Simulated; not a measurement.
The crystal is SnS2/SnS2 (1T bilayer).

The cell holds 6 atoms: 2 Sn and 4 S. Cell: a = 3.625 Å, b = 3.625 Å, c = 40.700 Å, α = 90.0°, β = 90.0°, γ = 120.0°. Regions: layer 1 (SnS2), 3 atoms (1 Sn and 2 S); layer 2 (SnS2), 3 atoms (1 Sn and 2 S). Vacuum lies along c.

```xyz
6
Lattice="3.6254 0.0000 0.0000 -1.8127 3.1397 0.0000 0.0000 0.0000 40.7000" Properties=species:S:1:pos:R:3
Sn    0.0000    0.0000   17.4391
S     0.0000    2.0931   18.9051
S     1.8127    1.0466   15.9764
Sn    0.0000    2.0931   23.2609
S     1.8127    1.0466   24.7236
S     0.0000    0.0000   21.7949
```

The structure was relaxed with LDA. The runs that relaxed it are not among those shown.

Gaps computed with an electronic-structure code without a self-energy: LDA 1.18 eV and LDA+SOC 1.18 eV.

Estimate the G0W0@LDA gap with 6×6×1 mesh, 683 empty bands, screening to 75 eV, PAW set soft_1 files.

About 2.32 eV: on its mesh the run moves the gap from 1.18 eV by +1.15 eV. Bands and cutoff are finite, so the gap is not at the basis limit. The miss can reach some tenths of an eV and take either sign; the mesh is an error of its own. The mesh in the plane is coarse for a sheet; gap and any exciton binding can still move on denser ones. The many-body steps are scalar-relativistic: spin-orbit coupling is not in them.

Wall times of the underlying runs (SnS2, 6 atoms, k-mesh 6×6×1, cutoff 420 eV), all on 4 threads of Arm Neoverse V1, shared host:

| run | level | empty bands | screening cutoff | frequencies | wall time |
| --- | --- | --- | --- | --- | --- |
| SCF and bands | LDA | – | – | – | 7.2 s |
| G0W0 | LDA | 683 | 75 eV | contour deformation | 10 min |
| SCF and bands | LDA, spin-orbit | – | – | – | 32 s |

[Paths, hosts, dates, memory and timing lines, banners, echoed tables and standing remarks are left out of the program output.]

[Logs are printed without paths, hosts, clocks, repeated set-up lines and the standing remarks that a program may print on its own settings, such as how far it seeks lower states.]

[Runs of the session that timed out or met a known fault of the program may be left out.]

[Cells called generated may have been cut or substituted from an entry of the Crystallography Open Database or the Materials Project.]

[Hosts, paths, dates, database ids (printed as entryN), source tags and the programs' standing remarks are cut or masked in the printed files.]
